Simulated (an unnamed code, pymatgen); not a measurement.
# Powder pattern of MgGaB4

Space group P6/mmm (no. 191), a = 3.0637 Å, c = 6.8306 Å.

| site | atom | x | y | z |
| --- | --- | --- | --- | --- |
| 1a | Ga | 0 | 0 | 0 |
| 1b | Mg | 0 | 0 | 1/2 |
| 4h | B | 2/3 | 1/3 | 0.7564 |

A made-up structure: cell and coordinates come from a PBEsol relaxation of a made-up starting structure.

Q: Which lines appear with X-rays of λ = 0.3542 Å between 1° and 20°, and how strong are they (lines of intensity 0.1 or more; isotropic B of 0.69 Å² (Ga), 0.72 Å² (Mg) and 0.93 Å² (B))?

| 2θ (°) | d (Å) | I | hkl |
| --- | --- | --- | --- |
| 2.971 | 6.8306 | 54.0 | 001 |
| 5.945 | 3.4153 | 19.0 | 002 |
| 7.655 | 2.6532 | 51.5 | 100 |
| 8.213 | 2.4732 | 27.5 | 101 |
| 8.922 | 2.2769 | 3.2 | 003 |
| 9.697 | 2.0953 | 100.0 | 102 |
| 11.766 | 1.7279 | 10.7 | 103 |
| 11.906 | 1.7077 | 10.9 | 004 |
| 13.278 | 1.5318 | 22.8 | 110 |
| 13.609 | 1.4947 | 6.5 | 111 |
| 14.169 | 1.4359 | 17.4 | 104 |
| 14.559 | 1.3977 | 11.4 | 112 |
| 14.897 | 1.3661 | 0.9 | 005 |
| 15.343 | 1.3266 | 6.5 | 200 |
| 15.632 | 1.3023 | 3.8 | 201 |
| 16.020 | 1.2710 | 3.1 | 113 |
| 16.468 | 1.2366 | 17.0 | 202 |
| 16.769 | 1.2146 | 2.7 | 105 |
| 17.776 | 1.1462 | 2.6 | 203 |
| 17.870 | 1.1403 | 15.4 | 114 |
| 17.899 | 1.1384 | 0.9 | 006 |
| 19.465 | 1.0476 | 4.9 | 204 |
| 19.492 | 1.0462 | 8.5 | 106 |

The strongest lines are 102 at 9.70°, 001 at 2.97° and 100 at 7.66°. Calculated with pymatgen: kinematic powder X-ray diffraction, neutral independent atoms without anomalous dispersion, Lorentz-polarisation factor of an unpolarised beam without monochromator.

Intensity goes as |F|² × multiplicity × Lorentz-polarisation factor, with F = Σ f exp(−B s²) × Σ exp 2πi(hx + ky + lz) over the elements, s = sin θ/λ (f in electrons):

| hkl | s (Å⁻¹) | Ga: f·T × phase sum | Mg: f·T × phase sum | B: f·T × phase sum | abs F | m | LP | I |
| --- | --- | --- | --- | --- | --- | --- | --- | --- |
| 102 | 0.239 | 22.64 × (1.00) | 7.88 × (1.00) | 2.23 × (1.99) | 35.0 | 12 | 277.0 | 100.0 |
| 100 | 0.188 | 24.76 × (1.00) | 8.68 × (1.00) | 2.74 × (-2.00) | 28.0 | 6 | 445.9 | 51.5 |
| 002 | 0.146 | 26.53 × (1.00) | 9.43 × (1.00) | 3.30 × (-3.99) | 22.8 | 2 | 740.7 | 19.0 |

For 102, |F| is 89 % of what all atoms in phase would give; for 002 it is 46 %.

Q: Which lines appear with neutrons of λ = 1.622 Å (absorption by B left out) between 10° and 140°, and how strong are they (lines of intensity 0.5 or more; no thermal factor)?

| 2θ (°) | d (Å) | I | hkl |
| --- | --- | --- | --- |
| 13.638 | 6.8306 | 2.3 | 001 |
| 27.473 | 3.4153 | 5.6 | 002 |
| 35.596 | 2.6532 | 0.6 | 100 |
| 38.284 | 2.4732 | 0.6 | 101 |
| 45.544 | 2.0953 | 100.0 | 102 |
| 55.986 | 1.7279 | 1.3 | 103 |
| 56.708 | 1.7077 | 24.3 | 004 |
| 63.933 | 1.5318 | 61.7 | 110 |
| 65.718 | 1.4947 | 0.8 | 111 |
| 70.935 | 1.3977 | 6.7 | 112 |
| 72.833 | 1.3661 | 0.6 | 005 |
| 81.965 | 1.2366 | 42.5 | 202 |
| 90.068 | 1.1462 | 0.7 | 203 |
| 90.670 | 1.1403 | 81.2 | 114 |
| 90.858 | 1.1384 | 0.8 | 006 |
| 101.644 | 1.0462 | 35.5 | 106 |
| 105.392 | 1.0196 | 2.5 | 115 |
| 114.886 | 0.9622 | 72.3 | 212 |
| 124.179 | 0.9178 | 1.4 | 213 |
| 124.636 | 0.9158 | 1.6 | 107 |
| 125.139 | 0.9137 | 4.4 | 116 |
| 132.981 | 0.8844 | 43.8 | 300 |
| 135.231 | 0.8771 | 0.6 | 301 |
| 139.388 | 0.8647 | 0.8 | 214 |
| 139.678 | 0.8639 | 44.4 | 206 |

The strongest lines are 102 at 45.54°, 114 at 90.67° and 212 at 114.89°. Calculated with pymatgen: kinematic powder neutron diffraction, constant wavelength, bound coherent scattering lengths of natural elements, Lorentz factor 1/(sin² θ cos θ), nuclear scattering alone.

Intensity goes as |F|² × multiplicity × Lorentz factor, with F = Σ b exp(−B s²) × Σ exp 2πi(hx + ky + lz) over the elements, s = sin θ/λ (b in fm):

| hkl | s (Å⁻¹) | Ga: b·T × phase sum | Mg: b·T × phase sum | B: b·T × phase sum | abs F | m | L | I |
| --- | --- | --- | --- | --- | --- | --- | --- | --- |
| 102 | 0.239 | 7.29 × (1.00) | 5.38 × (1.00) | 5.30 × (1.99) | 23.2 | 12 | 7.2 | 100.0 |
| 103 | 0.289 | 7.29 × (1.00) | 5.38 × (-1.00) | 5.30 × (0.24) | 3.2 | 12 | 5.1 | 1.3 |
| 100 | 0.188 | 7.29 × (1.00) | 5.38 × (1.00) | 5.30 × (-2.00) | 2.1 | 6 | 11.2 | 0.6 |

For 102, |F| is 69 % of what all atoms in phase would give; for 100 it is 6 %.

Scattering powers: Ga Z = 31, b = 7.288 fm, Mg Z = 12, b = 5.375 fm and B Z = 5, b = 5.3 fm.

Natural B absorbs thermal neutrons strongly, which the calculation leaves out; a real measurement needs a thin or isotope-enriched sample.

Measured cost of the runs behind these results (MgGaB4), all on 4 threads of Arm Neoverse V1, shared host:

| program | run | level | atoms | k-mesh | cutoff | wall time |
| --- | --- | --- | --- | --- | --- | --- |
| pymatgen | X-ray powder pattern | – | – | – | – | 1.5 s |
| pymatgen | neutron powder pattern | – | – | – | – | 1.5 s |
| unnamed code | cell relaxation | PBEsol | 6 | 10×10×4 | 420 eV | 7.8 s |

[A formula made up here can match a known compound.]
